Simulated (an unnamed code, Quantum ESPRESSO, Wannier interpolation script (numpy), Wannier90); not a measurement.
# Do two codes agree on the Hall response of free-standing square Cr monolayer, spacing 3.072 A?, part 2 of 2

Aim: run one cell of free-standing square Cr monolayer, spacing 3.072 A through two programs and see how far the Hall conductivities agree, and at what cost.

unnamed code, and Quantum ESPRESSO with Wannier90; PBE, plane waves, spinors with spin–orbit coupling; Wannier interpolation.

So far. Step 4 (Berry-phase sums): On the meshes from coarse to fine the spin Hall component z:xy at 300 K reads 0.041, 0.041 and 0.041 (hbar/e) e²/h. The value is small. Step 5 (Self-consistent run, Quantum ESPRESSO): The run ends ferromagnetic, in the typed pattern.

### Step 8. Wannier90

Level of this step: PBE plane-wave DFT on spinors with spin-orbit coupling, PseudoDojo norm-conserving fully relativistic potentials; Wannier functions (Wannier90).

The subspace is chosen for smoothness across the zone with the frozen states kept; with no localisation steps the functions are the projections of the trial orbitals on that subspace.

The input, w.win:

```
num_wann = 18
num_bands = 81
exclude_bands = 1-8
dis_win_max = 22.67
dis_froz_max = 1.48
dis_num_iter = 100
dis_conv_tol = 1e-7
dis_mix_ratio = 0.8
num_iter = 0
conv_tol = 1e-6
conv_window = 4
num_print_cycles = 50
guiding_centres = true
spinors = true
spn_formatted = true
write_u_matrices = true
begin projections
f=0.000000,0.000000,0.500000:s;p;d
end projections
begin unit_cell_cart
ang
 3.07200000 0.00000000 0.00000000
 0.00000000 3.07200000 0.00000000
 0.00000000 0.00000000 14.00000000
end unit_cell_cart
begin atoms_frac
Cr 0.00000000 0.00000000 0.50000000
end atoms_frac
mp_grid = 5 5 1
begin kpoints
 0.0000000000 0.0000000000 0.0000000000
 0.0000000000 0.2000000000 0.0000000000
 0.0000000000 0.4000000000 0.0000000000
 ... (the rest of the uniform mesh)
end kpoints
```

The run is started by

```console
$ OMP_NUM_THREADS=1 mpirun -n 2 wannier90.x w > wannier90.out
```

The log of the run:

```text
[excerpt: banners, tables of k-points and intermediate centres left out]
                                    SYSTEM
                                    ------
                              Lattice Vectors (Ang)
                    a_1     3.072000   0.000000   0.000000
                    a_2     0.000000   3.072000   0.000000
                    a_3     0.000000   0.000000  14.000000
                   Unit Cell Volume:     132.12058  (Ang^3)
                        Reciprocal-Space Vectors (Ang^-1)
                    b_1     2.045308   0.000000   0.000000
[...]
 All done: wannier90 exiting
```

Read from the output:

* gauge-invariant spread: 18.91 Å²
* diagonal spread: 1.38e-5 Å²
* off-diagonal spread: 12.50 Å²
* total spread: 31.42 Å²

Interpolated by postw90 (geninterp) along a path through the zone, the model misses the run's bands near the Fermi energy by 26 meV r.m.s. (190 meV at most).

### Step 9. Interpolation on dense meshes

The same sums are made on Wannier90's model.

A script takes Wannier90's subspace and gauge as they are, with no iterations of its own, and reads the exact spin matrices. Pairs of states closer than 0.02 eV are damped in the spin and orbital sums (the key broadening serves the optics alone). Meshes are rounded to multiples of the Wannier mesh, and the results are averaged over the point group, which imposes its zeros and equalities. The key l_leaves_out drops the listed p shells from the orbital operator. The cell holds 14.0 Å along the normal, vacuum included. Logs give S/cm of that cell; tables and results give the sheet's conductance, and components with a current or field along the normal have no meaning. The axis is that of the majority spin, which the programs print as a positive magnetization.

The input, berry.in:

```
seed = w
model = wannier90
reduce_mesh = true
fermi_energy = -1.52325
temperature = 300
threads = 2
electrons = 6
moments = 0.000 0.000 4.407
meshes = 55 55 1  115 115 1  170 170 1
outer_window = -6.03 22.67
frozen_window = -6.03 1.48
l_leaves_out = 2  # p shells of the metals
broadening = 0.2
plane = -0.5 -0.5 -0.0  1 0 0  0 1 0
plane_points = 61
node_window = 0.2
node_mesh = 14
```

The run is started by

```console
$ python berry.py berry.in
```

The log of the run:

```text
Wannier interpolation of Berry-phase quantities

 bands 81, functions 18, k-points 25 (5 5 1), neighbours 6
 states in the outer window: 73 to 80; frozen: 9 to 11
 subspace: Omega_I = 18.9147 A^2 [...]; least singular value of the projections 2.68e-01; [...]; share on the trial orbitals 0.9670
 total spread 31.4151 A^2
   n      centre (A)                     spread (A^2)
   1    0.0000    0.0000    7.0000     2.3440
   2    0.0000    0.0000    7.0000     2.4727
   3    0.0000    0.0000    7.0000     3.5542
   4    0.0000    0.0000    7.0000     3.2428
   5    0.0000    0.0000    7.0000     2.5711
   6    0.0000    0.0000    7.0000     2.7405
[...]
sums are averaged over 16 operations of the point group (8 with time reversal)
 Fermi level of the model for 6 electrons at 300 K: -1.7110 eV (-188 meV from the typed one)
 model ready after 1 s

 anomalous Hall conductivity at the Fermi level (S/cm)
   mesh            T = 0: yz          zx          xy    |  T: yz          zx          xy       seconds   points summed
   55   55    1          0.0         0.0       -23.1  |         0.0         0.0       -23.1       1.6      3025
  115  115    1          0.0         0.0       -22.7  |         0.0         0.0       -23.1       1.1      1950
  170  170    1          0.0         0.0       -23.1  |         0.0         0.0       -23.1       2.2      4275
 mesh 55 55 1: spin Hall z:xy x:yz y:zx      11.1       0.4       0.6; orbital      91.6     -85.3      -1.9; Nernst   0.000   0.000  -0.035
 mesh 115 115 1: spin Hall z:xy x:yz y:zx      11.1       0.4       0.6; orbital      91.6     -85.3      -1.9; Nernst   0.000   0.000  -0.036
 mesh 170 170 1: spin Hall z:xy x:yz y:zx      11.1       0.4       0.6; orbital      91.6     -85.3      -1.9; Nernst   0.000   0.000  -0.036
 largest part removed by the averaging on the shifted mesh 55 55 1 (noise of model and mesh): ahc 0, shc 0, ohc 0

 at the Fermi level, T = 300 K: states below 6.000, density of states 0.766 /eV a cell
 anomalous Nernst conductivity yz zx xy (A/(m K)):     0.000     0.000    -0.036
 plasma energies xx yy zz (eV):    3.107    3.107    0.000
 spin moment of the model (muB):    0.000    0.000    5.054
 orbital moment about the atoms (muB):   0.0000   0.0000  -0.0149
 spin Hall conductivity ((hbar/e) S/cm); rows current, columns field
   x         0.0        0.0        0.0
             0.0        0.0        0.4
             0.0       -0.6        0.0
   y         0.0        0.0       -0.4
             0.0        0.0        0.0
             0.6        0.0        0.0
   z         0.0       11.1        0.0
           -11.1        0.0        0.0
             0.0        0.0        0.0
 orbital (atom-centred) Hall conductivity ((hbar/e) S/cm); rows current, columns field
   x         0.0        0.0        0.0
             0.0        0.0      -85.3
             0.0        1.9        0.0
   y         0.0        0.0       85.3
             0.0        0.0        0.0
            -1.9        0.0        0.0
   z         0.0       91.6        0.0
           -91.6        0.0        0.0
             0.0        0.0        0.0
[...]
curvature map on 61 x 61 points: largest |Omega| x y z (A^2)        0.0        0.0        2.4

 touching points of neighbouring bands within 0.2 eV: 0 found (0 s; the search isn't exhaustive)
    k (fractional)              lower band  E-EF (eV)  Chern number

 done after 7 s
```

Wall time 8.1 s (2 threads); peak memory 0.13 GiB; 13 s of CPU time.

Counting electrons on the dense mesh moves the Fermi energy by -188 meV from the typed one; the mesh and smearing of the self-consistent run and the miss of the model all enter. All sums of the script use the moved value.

The model follows the run's bands within 1.5 eV of the Fermi energy to 26 meV r.m.s. and 190 meV at worst, inside the 50 and 400 meV that were set as limits.

On the meshes from coarse to fine the Hall conductance at 300 K reads -0.084, -0.083 and -0.083 e²/h. The value is small.

On the meshes from coarse to fine the spin Hall component z:xy at 300 K reads 0.040, 0.040 and 0.040 (hbar/e) e²/h. The value is small.

### Step 10. The two chains compared

Potentials: norm-conserving in the unnamed code, norm-conserving in Quantum ESPRESSO (the same PseudoDojo files). Cutoffs 1020 and 1088.5 eV, self-consistent meshes 7×7×1 and 7×7×1, smearing 0.05 and 0.136 eV.

```tsv
quantity	unnamed code	Quantum ESPRESSO
Hall conductivity, xy (e²/h)	-0.083	-0.083
Nernst conductivity, xy (nA/K)	-0.047	-0.05
spin Hall conductivity ((hbar/e) e²/h)	0.041	0.04
miss along the path near the Fermi energy, r.m.s. (eV)	0.03412	0.0262
```

The runs together. Anomalous Hall conductivity against shift of the Fermi energy, zero at the neutral filling:

```tsv
shift of the Fermi energy (eV)	unnamed code (e²/h)	Quantum ESPRESSO (e²/h)
-1.50	0.293	0.267
-1.40	0.908	0.758
-1.35	1.41	1.28
-1.25	0.632	0.723
-1.20	0.365	0.405
-1.10	0.536	0.478
-1.00	0.404	0.414
-0.95	0.215	0.233
-0.85	0.05	0.061
-0.75	0.021	0.018
-0.70	0.074	0.056
-0.60	-0.512	-0.39
-0.55	-0.901	-0.85
-0.45	-0.607	-0.615
-0.35	-0.683	-0.666
-0.30	-0.648	-0.688
-0.20	-0.193	-0.228
-0.10	-0.104	-0.107
-0.05	-0.092	-0.093
0.00	-0.083	-0.083
0.05	-0.076	-0.076
0.10	-0.069	-0.069
0.20	-0.059	-0.056
0.30	-0.05	-0.048
0.35	-0.046	-0.046
0.45	-0.042	-0.043
0.55	-0.04	-0.042
0.60	-0.04	-0.041
0.70	-0.038	-0.039
0.75	-0.038	-0.039
0.85	-0.036	-0.037
0.95	-0.036	-0.036
1.00	-0.037	-0.036
1.10	-0.039	-0.036
1.20	-0.043	-0.039
1.25	-0.051	-0.042
1.35	-0.171	-0.065
1.40	-0.277	-0.128
1.50	-0.073	-0.269
```

### Step 11. What came out

```yaml
hall_conductivity_xy_dft: -0.083 e²/h
hall_conductivity_xy_quantum_espresso: -0.083 e²/h
spin_hall_conductivity_dft: 0.041 (hbar/e) e²/h
spin_hall_conductivity_quantum_espresso: 0.04 (hbar/e) e²/h
```

In words: The Hall conductivities, -0.083 and -0.083, differ by 0 % of the larger. At the Fermi energy the spin Hall values are small in both programs, 0.041 and 0.04. A shift of the Fermi energy by ±0.1 eV moves the largest component of the unnamed-code model between -0.104 and -0.069 e²/h. Over the scan the two curves (xy) lie furthest apart at a shift of 1.50 eV (-0.073 against -0.269), which is 14 % of the larger curve's peak. Both models are summed by one script on like meshes, so this tests the states and the Wannier functions, not the sum. The spin operators differ too: projected for the unnamed code, exact for Quantum ESPRESSO. The self-consistent runs give net moments of 5.07 and 5.07 μB a cell. In the results only the spin Hall component with the spin along the moments is given; where spin–orbit splittings are small, it also hangs on the damping of close pairs (0.02 eV here). Only the intrinsic part is computed; wherever there are carriers, scattering adds side-jump and skew parts of either sign. The typed magnetic state was kept; it was not shown to be the lowest, and a real sample may order otherwise. The atoms were not relaxed.

[Logs and program files are shortened in this print: banners, set-up blocks, solver, clock and traceback lines can be left out without a mark of their own.]

[Logs are printed without paths, hosts, clocks, repeated set-up lines and the standing remarks that a program may print on its own settings, such as how far it seeks lower states.]

[Hosts, paths, dates, database ids (printed as entryN), source tags and the programs' standing remarks are cut or masked in the printed files.]

[Where a cell is said to come from a database of computed structures, the database is the Materials Project.]

[Lattice constants of own cells that a recipe calls measured were typed without a cited source.]

[This study's Quantum ESPRESSO runs used version 7.5.]
